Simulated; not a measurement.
# AlGa3Sb4 (ordered alloy, x = 0.75, cubic ordering, run in its primitive cell, cell built by hand): band edges, effective masses and transport

Wanted: the gap, valleys, effective masses and constant-relaxation-time transport of AlGa3Sb4 (ordered alloy, x = 0.75, cubic ordering, run in its primitive cell, cell built by hand).

Method: DFT r2SCAN, scalar-relativistic, plane waves, PAW; PAW set soft_1.

The structure was built from a prototype and need not be the compound's stable phase.

## Step 1: Starting point

It takes space group P-43m (No. 215, cubic). Conventional cell: a = 6.106 Å, b = 6.106 Å, c = 6.106 Å, α = 90.00°, β = 90.00°, γ = 90.00°. Nearest to Ga lie 4 Sb at 2.64 Å. Nearest to Al lie 4 Sb at 2.64 Å. Nearest to Sb lie 3 Ga at 2.64 Å and 1 Al at 2.64 Å. Farther neighbours are not listed.

## Step 2: A first look on a coarse mesh

A cheap first run: it tells metal from semiconductor and sets the mesh and the occupations of what follows.

input.yaml reads:

```yaml
crystal:
  lattice:
    - [6.106, 0.0, 0.0]
    - [0.0, 6.106, 0.0]
    - [0.0, 0.0, 6.106]
  atoms:
    - { symbol: Ga, position: [0.0, 0.0, 0.5] }
    - { symbol: Ga, position: [0.0, 0.5, 0.0] }
    - { symbol: Ga, position: [0.5, 0.0, 0.0] }
    - { symbol: Al, position: [0.5, 0.5, 0.5] }
    - { symbol: Sb, position: [0.25, 0.25, 0.75] }
    - { symbol: Sb, position: [0.25, 0.75, 0.25] }
    - { symbol: Sb, position: [0.75, 0.25, 0.25] }
    - { symbol: Sb, position: [0.75, 0.75, 0.75] }
kpoints:
  mp_grid: { grid: [4, 4, 4] }
hamiltonian:
  xc: r2scan
  pseudopotentials: { kind: paw, paw: { folder: soft_1 } }
scf:
  occupations: { method: gaussian, width: 0.1 }
output:
  forces: true
  stress: true
  eigenvalues: true
```

The run is started by

```sh
$ dft run input.yaml --threads 4 --pin off --max-ram 9216MiB --backend cpu --events-out ev --progress --plain --runs-dir out
```

Numbers of over 12 decimals in the logs are rounded to 6 here.

Log:

```text
Engine: dft, x86_64-unknown-linux-gnu
Pseudopotentials: kind: paw
Pseudopotential: Ga, paw, valence charge 13, recommended cutoff 500 eV (meta_gga), soft_1/Ga.paw
Pseudopotential: Al, paw, valence charge 3, recommended cutoff 500 eV (meta_gga), soft_1/Al.paw
Pseudopotential: Sb, paw, valence charge 15, recommended cutoff 500 eV (meta_gga), soft_1/Sb.paw
Functional definition: r2SCAN
  parameter k0 = 0.174
  parameter k1 = 0.065
  parameter a1 = 4.9479
  exchange = r2scan_x(k0 = k0, k1 = k1, a1 = a1)
  correlation = r2scan_c
Crystal: 8 atoms, lattice volume = 227.651 Å³
Basis set: ecut = 500 eV, 5743 PW (Γ), exchange–correlation on 180×180×180 points (64 copies of the dense FFT grid, shifted against one another)
Bands: 62, of which v1, the nominal top of the filled ones, is band 51 counted from 1 (50 counted from 0)
Symmetry: 24 space group operations
Space group: P-43m (ITA 215), of the structure as read, at distance tolerance 6.1e-5 Å
k-points: 10 of 64 (time reversal used)
Non-local potential: Ga, projectors of the file, l = 0: 2, l = 1: 2, l = 2: 3, l = 3: 1
Non-local potential: Al, projectors of the file, l = 0: 2, l = 1: 2, l = 2: 1
Non-local potential: Sb, projectors of the file, l = 0: 2, l = 1: 2, l = 2: 2, l = 3: 1
PAW form: soft (Blöchl's): semilocal exchange-correlation on the pseudo side does not see the compensation charge
PAW frozen core: Ga, regenerated for the run's functional (the file was generated under x = pbe(κ = 0.804, μ = 0.219515), c = pbe(β = 0.066725))
PAW frozen core: Al, regenerated for the run's functional (the file was generated under x = pbe(κ = 0.804, μ = 0.219515), c = pbe(β = 0.066725))
PAW frozen core: Sb, regenerated for the run's functional (the file was generated under x = pbe(κ = 0.804, μ = 0.219515), c = pbe(β = 0.066725))
PAW one-centre angular grid: Ga, 590 points (default); XC on 160 Gauss nodes
PAW one-centre angular grid: Al, 302 points (default); XC on 160 Gauss nodes
PAW one-centre angular grid: Sb, 590 points (default); XC on 160 Gauss nodes
Initial density: superposition of atomic densities (chi_scale 0.1, normalization cell, long waves kept (reshape's long-wave potential 0.00 eV rms))
Initial wavefunctions: pseudopotential atomic-orbital guess
Functional: x = r2scan, c = r2scan; τ floored in thin density (d = 2e-4 eV/Å³)
iter 1 solved again at ethr=1.87e-3 eV; its pass at ethr=3.10e-3 eV (dr2=1.91e0 eV) is discarded
SCF iter   1: F=—  HF=-37909.701378 eV  |F-HF|=—  |Δ(HF+E_count)|=         —  Δρ=3.61e-2  dr2=1.90e0  dr2_τ=2.38e-2  ethr=1.87e-3  ⟨swp⟩=1.2  Hψ=3293  notcnv=0
preconditioner: auto → Resta (q_TF=auto, 2.387 Å⁻¹)  ε∞=2.9  [insulator: Δε(μ)=0.573 eV  Ē_g=13.900 eV  σ=0.100 eV  W_gap=1.00  n_scr=56 (ndim 8)  ℏωp=19.4 eV  f_vac=0.001  D(μ)=0.00/eV (n_scr^D=0)  ε∞_Penn≈2.9]
SCF iter   2: F=—  HF=-37909.837465 eV  |F-HF|=—  |Δ(HF+E_count)|=   1.36e-1  Δρ=2.02e-2  dr2=6.39e-1  dr2_τ=4.37e-3  ethr=1.86e-3  ⟨swp⟩=2.3  Hψ=735  notcnv=0
SCF iter   3: F=—  HF=-37909.936080 eV  |F-HF|=—  |Δ(HF+E_count)|=   9.86e-2  Δρ=4.39e-3  dr2=4.58e-2  dr2_τ=4.02e-4  ethr=6.26e-4  ⟨swp⟩=2.4  Hψ=1054  notcnv=0
SCF iter   4: F=—  HF=-37909.901380 eV  |F-HF|=—  |Δ(HF+E_count)|=   3.47e-2  Δρ=1.78e-3  dr2=5.90e-3  dr2_τ=4.89e-5  ethr=4.49e-5  ⟨swp⟩=2.0  Hψ=1042  notcnv=0  defer=7
SCF iter   5: F=—  HF=-37909.903573 eV  |F-HF|=—  |Δ(HF+E_count)|=   2.19e-3  Δρ=3.48e-4  dr2=4.69e-4  dr2_τ=7.10e-6  ethr=5.78e-6  ⟨swp⟩=2.0  Hψ=963  notcnv=0  defer=7
SCF iter   6: F=—  HF=-37909.903686 eV  |F-HF|=—  |Δ(HF+E_count)|=   1.13e-4  Δρ=9.30e-5  dr2=1.57e-5  dr2_τ=2.47e-7  ethr=4.60e-7  ⟨swp⟩=2.0  Hψ=912  notcnv=0  defer=7
SCF iter   7: F=—  HF=-37909.903686 eV  |F-HF|=—  |Δ(HF+E_count)|=   4.22e-7  Δρ=2.72e-5  dr2=1.96e-6  dr2_τ=2.33e-8  ethr=1.54e-8  ⟨swp⟩=2.0  Hψ=912  notcnv=0  defer=7
SCF iter   8: F=-37909.903687 eV  HF=-37909.903687 eV  |F-HF|=2.23e-8  |Δ(HF+E_count)|=   1.03e-6  Δρ=7.64e-6  dr2=9.12e-8  dr2_τ=1.32e-9  ethr=9.80e-11  ⟨swp⟩=7.7  Hψ=3125  notcnv=0
SCF 1 converged in 8 iterations: F = -37909.903687 eV  dr2 = 9.12e-8
  greatest PAW one-centre occupation: 0.994 electrons in one spin orbital (limit 2), on the Sb atom at site 7 (counted from 0), in its partial waves of l = 2
SCF converged after 8 iterations
Free energy (F): -37909.903687 eV
Harris-Foulkes:  -37909.903687 eV  (|F-HF|=2.23e-8)
Internal energy: -37909.903687 eV  (E = F + TS)
E sigma→0 (E₀):  -37909.903687 eV
Fermi energy:    7.747784 eV
--- Per-component energies (eV) ---
  E_band       = -1042.102949
  E_kinetic    = 1007.522228
  E_local      = -12441.106411  (includes V_loc(G=0)·N_el)
  E_nonlocal   = 1300.840896
  E_hartree    = 6199.070252
  E_xc         = -566.390007
  E_vxc        = -579.844441  (∫ρ·V_xc dr)
  E_paw        = -24769.294995  (= ΣΔE_a)
  E_vpaw       = -2760.179816  (= ΣTr[D̂ρ^β])
  E_aug_tail   = 0.000276  (compensation charges beyond the density's cutoff)
  E_vtau       = 32.530904  (kinetic-family band-sum trace: ∫τ·v_τ [+ j·A + Jᵃ·Aᵃ] dr)
  E_ewald      = -8640.550850
  E_core_change = 0.004924  (= ΣΔE_core)
  E_smearing   = -0.000000  (= −TS)
  E_closure    = -0.000000  (closes the sum)
  Σ components = -37909.903687   (vs F -37909.903687, Δ=0.00e0)
--- Forces (eV/Å), atoms counted from 1 ---
  atom   1  Ga    -0.00000000     0.00000000    -0.00000000
  atom   2  Ga    -0.00000000     0.00000000     0.00000000
  atom   3  Ga    -0.00000000     0.00000000    -0.00000000
  atom   4  Al    -0.00000000     0.00000000     0.00000000
  atom   5  Sb    -0.04648705    -0.04648705     0.04648705
  atom   6  Sb    -0.04648705     0.04648705    -0.04648705
  atom   7  Sb     0.04648705    -0.04648705    -0.04648705
  atom   8  Sb     0.04648705     0.04648705     0.04648705
  max |Σ_I F_I| component: 2.78e-16 eV/Å
--- Stress (GPa, compression-positive) ---
        1.078755       0.000000      -0.000000
        0.000000       1.078755      -0.000000
       -0.000000      -0.000000       1.078755
  P = ⅓ Tr σ = 1.0788 GPa (10.788 kbar)
--- Band table (eV; the first three rows and the last of 10) ---
  k-point 0: bands = [... 47 lower, 4.7589, 7.3665, 7.3665, 7.3665, 8.1918, 8.4391, 8.4391, 8.8598, ... 7 higher]
  k-point 1: bands = [... 47 lower, 4.9963, 5.6084, 6.6954, 6.6954, 8.5271, 9.3828, 9.5077, 9.5316, ... 7 higher]
  k-point 2: bands = [... 47 lower, 5.6516, 5.6516, 5.7294, 5.7294, 8.8488, 9.0530, 10.4813, 10.5365, ... 7 higher]
  k-point 9: bands = [... 47 lower, 6.2206, 6.2521, 6.2521, 6.2521, 8.1291, 8.1291, 8.1291, 9.0846, ... 7 higher]
```

Run time: 13 s. Hardware: 4 threads of Intel Xeon at 2.50GHz (Skylake/Cascade Lake), shared host; peak memory 0.97 GiB.

In the SCF lines HF is the Harris–Foulkes energy and dr2 the Hartree energy of the density residual, in eV; the loop may stop once dr2 is under the threshold and the program's other checks hold. Hψ counts applications of the Hamiltonian.

This step gave:

```yaml
free_energy: -37909.9037 eV
pressure: 1.079 GPa
energy_per_atom: -4738.7380 eV
volume_per_atom: 28.46 Å³/atom
vbm_k: 0, 0, 0
cbm_k: -0.5, -0.5, -0.5
gap_on_the_ground_state_mesh: 0.7627 eV
direct_gap_on_the_ground_state_mesh: 0.8253 eV
```

The cell starts compressed (1.1 GPa), and the mesh shows a gap of 0.76 eV.

## Step 3: Relaxation

Band edges move by tens of meV for each per cent of volume, so cell and ions are relaxed before anything is read from the bands.

input.yaml, as its differences from that of step 2:

```diff
@@ -20,3 +20,3 @@
 scf:
-  occupations: { method: gaussian, width: 0.1 }
+  occupations: { method: gaussian, width: 0.02 }
 output:
@@ -25 +25,10 @@
   eigenvalues: true
+  write_density: true
+  write_potential: true
+  elf: true
+  volumetric_format: npy
+relax:
+  adjacent_minimum: "off"
+  f_tol: 0.005
+  max_steps: 80
+  cell: { stress_tol: 0.05 }
```

Log:

```text
[...]
Crystal: 8 atoms, lattice volume = 227.651 Å³
Basis set: ecut = 500 eV, 5743 PW (Γ), exchange–correlation on 180×180×180 points (64 copies of the dense FFT grid, shifted against one another)
Bands: 62, of which v1, the nominal top of the filled ones, is band 51 counted from 1 (50 counted from 0)
Symmetry: 24 space group operations
[...]
k-points: 10 of 64 (time reversal used)
[...]
SCF iter   8: F=-37909.903687 eV  HF=-37909.903687 eV  |F-HF|=2.27e-8  |Δ(HF+E_count)|=   1.03e-6  Δρ=7.50e-6  dr2=8.83e-8  dr2_τ=1.26e-9  ethr=9.80e-11  ⟨swp⟩=11.7  Hψ=4776  notcnv=0
SCF 1 converged in 8 iterations: F = -37909.903687 eV  dr2 = 8.83e-8
[...]
relax step   1: F+E_penalty+E_count = -37909.90368691 eV  Δ(F+E_penalty+E_count) = +0.000e0 eV  max|allowed force component| = 4.649e-2 eV/Å  Δτ_max = 0.0000 Å  P = +1.079 GPa  Ω = 227.651 Å³  (8 SCF iters, dr2 threshold 1.00e-7 eV, accepted)
Crystal: 8 atoms, lattice volume = 234.869 Å³
Basis set: ecut = 500 eV, 6031 PW (Γ), exchange–correlation on 180×180×180 points (64 copies of the dense FFT grid, shifted against one another)
[...]
SCF iter   7: F=-37909.909287 eV  HF=-37909.909287 eV  |F-HF|=1.25e-8  |Δ(HF+E_count)|=   4.96e-8  Δρ=8.13e-6  dr2=1.74e-7  dr2_τ=7.32e-10  ethr=7.84e-10  ⟨swp⟩=11.1  Hψ=4470  notcnv=0
SCF 2 converged in 7 iterations: F = -37909.909287 eV  dr2 = 1.74e-7
relax step   2: F+E_penalty+E_count = -37909.90928660 eV  Δ(F+E_penalty+E_count) = -5.600e-3 eV  max|allowed force component| = 7.158e-2 eV/Å  Δτ_max = 0.0169 Å  P = -0.650 GPa  Ω = 234.869 Å³  energy of the carried Pulay correction = -1.225e-3 eV  (7 SCF iters, dr2 threshold 8.00e-7 eV, accepted)
Crystal: 8 atoms, lattice volume = 232.216 Å³
Basis set: ecut = 500 eV, 5887 PW (Γ), exchange–correlation on 180×180×180 points (64 copies of the dense FFT grid, shifted against one another)
[...]
SCF iter   6: F=-37909.918245 eV  HF=-37909.918245 eV  |F-HF|=8.11e-8  |Δ(HF+E_count)|=   2.19e-7  Δρ=8.21e-6  dr2=2.29e-7  dr2_τ=2.36e-9  ethr=7.84e-10  ⟨swp⟩=11.1  Hψ=4757  notcnv=0
SCF 3 converged in 6 iterations: F = -37909.918245 eV  dr2 = 2.29e-7
[...]
relax step   3: F+E_penalty+E_count = -37909.91824492 eV  Δ(F+E_penalty+E_count) = -8.958e-3 eV  max|allowed force component| = 7.443e-3 eV/Å  Δτ_max = 0.0118 Å  P = -0.048 GPa  Ω = 232.216 Å³  energy of the carried Pulay correction = -7.792e-4 eV  (6 SCF iters, dr2 threshold 8.00e-7 eV, accepted)
[...]
relax step   4: F+E_penalty+E_count = -37909.91834358 eV  Δ(F+E_penalty+E_count) = -9.866e-5 eV  max|allowed force component| = 3.352e-3 eV/Å  Δτ_max = 0.0016 Å  P = +0.017 GPa  Ω = 231.932 Å³  energy of the carried Pulay correction = -7.312e-4 eV  (6 SCF iters, dr2 threshold 3.46e-9 eV, accepted)
[...]
SCF iter   1: F=—  HF=-37909.919047 eV  |F-HF|=—  |Δ(HF+E_count)|=         —  Δρ=6.40e-5  dr2=4.67e-7  dr2_τ=2.64e-7  ethr=4.98e-7  ⟨swp⟩=3.7  Hψ=4248  notcnv=0
eigensolver tolerance schedule: the retry pair's looser diagonalisation over-reported the residual by 1086.22 of it (diagonalisation noise at 0.21 of the residual, at the tolerance the schedule requests for it); recorded, not acted on — ethr = c·dr2/N_el stays at c = 1.0e-1
[...]
SCF iter   2: F=—  HF=-37909.919099 eV  |F-HF|=—  |Δ(HF+E_count)|=   5.16e-5  Δρ=3.38e-5  dr2=2.46e-7  dr2_τ=4.51e-7  ethr=4.58e-10  ⟨swp⟩=2.0  Hψ=1130  notcnv=0
[...]
SCF iter   6: F=-37909.919117 eV  HF=-37909.919117 eV  |F-HF|=2.47e-10  |Δ(HF+E_count)|=   3.83e-9  Δρ=1.26e-7  dr2=8.78e-12  dr2_τ=5.76e-12  ethr=1.00e-12  ⟨swp⟩=8.7  Hψ=3265  notcnv=0
SCF 5 converged in 6 iterations: F = -37909.919117 eV  dr2 = 8.78e-12
relax step   5: F+E_penalty+E_count = -37909.91911732 eV  Δ(F+E_penalty+E_count) = -7.737e-4 eV  max|allowed force component| = 3.351e-3 eV/Å  Δτ_max = 0.0000 Å  P = +0.020 GPa  Ω = 231.932 Å³  stress off target by 1.97e-2 GPa  SCF on the basis re-selected at this cell (its energy is not comparable with the rows above)  (6 SCF iters)
basis re-selected at this cell: Δ(F+E_penalty+E_count) = -7.737e-4 eV, ΔP = +0.002 GPa vs the last step (what re-selecting the basis moved, of the pressure what is left beyond the Pulay correction that the steps carried, after the strain that the cell walked since its last selection, with what the two solves' SCF thresholds leave and, on support functions, any second-order correction that the steps lacked; it is no m [...]
SCF converged after 6 iterations
Free energy (F): -37909.919117 eV
[...]
Internal energy: -37909.919117 eV  (E = F + TS)
E sigma→0 (E₀):  -37909.919117 eV
Fermi energy:    7.482067 eV
[...]
--- Forces (eV/Å), atoms counted from 1 ---
  atom   1  Ga     0.00000000     0.00000000    -0.00000000
  atom   2  Ga    -0.00000000    -0.00000000    -0.00000000
  atom   3  Ga     0.00000000     0.00000000    -0.00000000
  atom   4  Al     0.00000000     0.00000000    -0.00000000
  atom   5  Sb     0.00335124     0.00335124    -0.00335124
  atom   6  Sb     0.00335124    -0.00335124     0.00335124
  atom   7  Sb    -0.00335124     0.00335124     0.00335124
  atom   8  Sb    -0.00335124    -0.00335124    -0.00335124
  max |Σ_I F_I| component: 7.85e-17 eV/Å
--- Stress (GPa, compression-positive) ---
        0.019748      -0.000000      -0.000000
       -0.000000       0.019748       0.000000
       -0.000000       0.000000       0.019748
  P = ⅓ Tr σ = 0.0197 GPa (0.197 kbar)
--- Band table (eV; the first three rows and the last of 10) ---
  k-point 0: bands = [... 47 lower, 4.5833, 7.1345, 7.1345, 7.1345, 7.8290, 8.2410, 8.2410, 8.6544, ... 7 higher]
  k-point 1: bands = [... 47 lower, 4.8184, 5.3523, 6.4812, 6.4812, 8.3182, 9.1443, 9.2480, 9.3069, ... 7 higher]
  k-point 2: bands = [... 47 lower, 5.4568, 5.4568, 5.5404, 5.5404, 8.6297, 8.8327, 10.2294, 10.2584, ... 7 higher]
  k-point 9: bands = [... 47 lower, 5.9989, 6.0421, 6.0421, 6.0421, 7.8535, 7.8535, 7.8535, 8.7769, ... 7 higher]
--- Relaxed structure (4 steps of the walk, 4 accepted, 1 SCFs on fresh bases) ---
  F+E_penalty+E_count = -37909.91911732 eV   max|allowed force component| = 3.351e-3 eV/Å   (the final SCF, on the basis selected at the relaxed cell)
  cell:  # Å, volume = 231.9323 Å³
    - [6.144036, 0, 0]
    - [0, 6.144036, 0]
    - [0, 0, 6.144036]
  atoms:
    - { symbol: Ga, position: [1.2651392857777947e-19, 0, 0.5] }
    - { symbol: Ga, position: [1.2651392857777942e-19, 0.5, 0] }
    - { symbol: Ga, position: [0.5, 0, 0] }
    - { symbol: Al, position: [0.5, 0.5, 0.5] }
    - { symbol: Sb, position: [0.249364, 0.249364, 0.750636] }
    - { symbol: Sb, position: [0.249364, 0.750636, 0.249364] }
    - { symbol: Sb, position: [0.750636, 0.249364, 0.249364] }
    - { symbol: Sb, position: [0.750636, 0.750636, 0.750636] }
```

Wall time 72 s (4 threads); peak memory 1 GiB.

Step by step:

```
step  energy less that of the first step (eV)  largest force component (eV/Å)  pressure (GPa)  volume (Å³)
   1                                   0.0000                          0.0465            1.08       227.65
   2                                  -0.0056                          0.0716           -0.65       234.87
   3                                  -0.0146                          0.0074           -0.05       232.22
   4                                  -0.0147                          0.0034            0.02       231.93
  5*                                  -0.0154                          0.0034            0.02       231.93
```

Relaxation steps marked * repeat the geometry before them on a plane-wave basis chosen anew for their cell, so energy and pressure can jump there.

Forces are held to the 24 operations that the run works with; a distortion that breaks them can't arise in this run.

```
conventional cell, symmetrised  before  after  change
                         a (Å)   6.106  6.144  +0.6 %
                         b (Å)   6.106  6.144  +0.6 %
                         c (Å)   6.106  6.144  +0.6 %
              volume (Å³/atom)   28.46  28.99  +1.9 %
```

This step gave:

```yaml
free_energy: -37909.9191 eV
pressure: 0.01975 GPa
energy_per_atom: -4738.7399 eV
volume_per_atom: 28.99 Å³/atom
cbm_k: 0, 0, 0
gap_on_the_ground_state_mesh: 0.6945 eV
direct_gap_on_the_ground_state_mesh: 0.6945 eV
```

ELF in the ac plane at fractional y = 0.500, with atoms of Ga and Al within 0.2 Å of it. It is the smooth field of the valence electrons, not physical close to the nuclei.

Ten even steps from '_' (0.01) to '@' (0.73), each cell a mean:
```
__..--====..__________..::====::__
::--==**++--..______..::==++++--::
--==**##**++--::....::==++****++==
==++********++==----++********++==
::--==**####%%##++**##%%##**++==::
__..--++##@@@@%%**##@@@@%%**==::..
____..--**%%@@**::--%%@@##++::..__
______::==##**......--##**--..____
______..==**++..--..::**++--..____
____..::++%%%%==....**%%##==::____
__..::==**@@@@%%++**@@@@%%++--..__
..::==++##%%@@%%**##%%@@##**++--..
--==++****##**++====**####****++==
==++**##**++==::..::--++****##**==
----++**++==::..____..--==****==--
__::--++==::..________..--++==--..
____--==--..____________::==--::__
```
Columns run along a (6.1 Å), rows up along c (6.1 Å). Atoms in or near the plane, at fractional coordinates: Ga at (0.00, 0.00), Al at (0.50, 0.50).

Valence density in the ac plane at fractional y = 0.500, with atoms of Ga and Al within 0.2 Å of it. It is the smooth field of the valence electrons, not physical close to the nuclei.

Ten steps, logarithmic in the rise over the least value, from '_' (0 e/Å³) to '@' (33 e/Å³), each cell a mean:
```
%%++::..____________________..--##
==::..______________________....--
......________________________....
__________________________________
__________________________________
__________________________________
__________________________________
__________________________________
__________________________________
__________________________________
__________________________________
__________________________________
__________________________________
..______________________________..
::....______________________....::
**==..______________________..::++
@@**::..____________________..==%%
```
Columns run along a (6.1 Å), rows up along c (6.1 Å). Atoms in or near the plane, at fractional coordinates: Ga at (0.00, 0.00), Al at (0.50, 0.50).

Electrostatic potential energy in the ac plane at fractional y = 0.500, with atoms of Ga and Al within 0.2 Å of it. With pseudopotentials it is smooth inside the atoms' cores, unlike the true potential.

Ten even steps from '_' (-7 eV) to '@' (14 eV), each cell a mean:
```
@@%%::++##%%%%%%%%%%%%%%%%##--==@@
**----**##%%%%%%%%%%%%%%%%##++::==
--==**######%%%%%%%%%%%%####**++--
##############%%%%%%##############
%%%%############****##########%%%%
%%%%%%######**==::--++**####%%%%%%
%%%%%%%%##**--________++####%%%%%%
%%%%%%%%##++__..##++__--**%%%%%%%%
%%%%%%%%##++__--@@##__::**%%%%%%%%
%%%%%%%%##**..__--..__==##%%%%%%%%
%%%%%%%%##**==..____--**####%%%%%%
%%%%%%######****++++**########%%%%
##################################
++**########%%%%%%%%%%########**++
--::==####%%%%%%%%%%%%%%####**--::
@@**::**##%%%%%%%%%%%%%%%%##==--%%
@@@@--++##%%%%%%%%%%%%%%%%##--**@@
```
Columns run along a (6.1 Å; values clipped at the 3rd and 97th percentile), rows up along c (6.1 Å). Atoms in or near the plane, at fractional coordinates: Ga at (0.00, 0.00), Al at (0.50, 0.50).

(Continued in part 2 of 2.)

[Launcher and loader lines and one remark on files are left out of these logs.]

[Logs are printed without paths, hosts, clocks, repeated set-up lines and the standing remarks that a program may print on its own settings, such as how far it seeks lower states.]

[Hosts, paths, dates, database ids (printed as entryN), source tags and the programs' standing remarks are cut or masked in the printed files.]
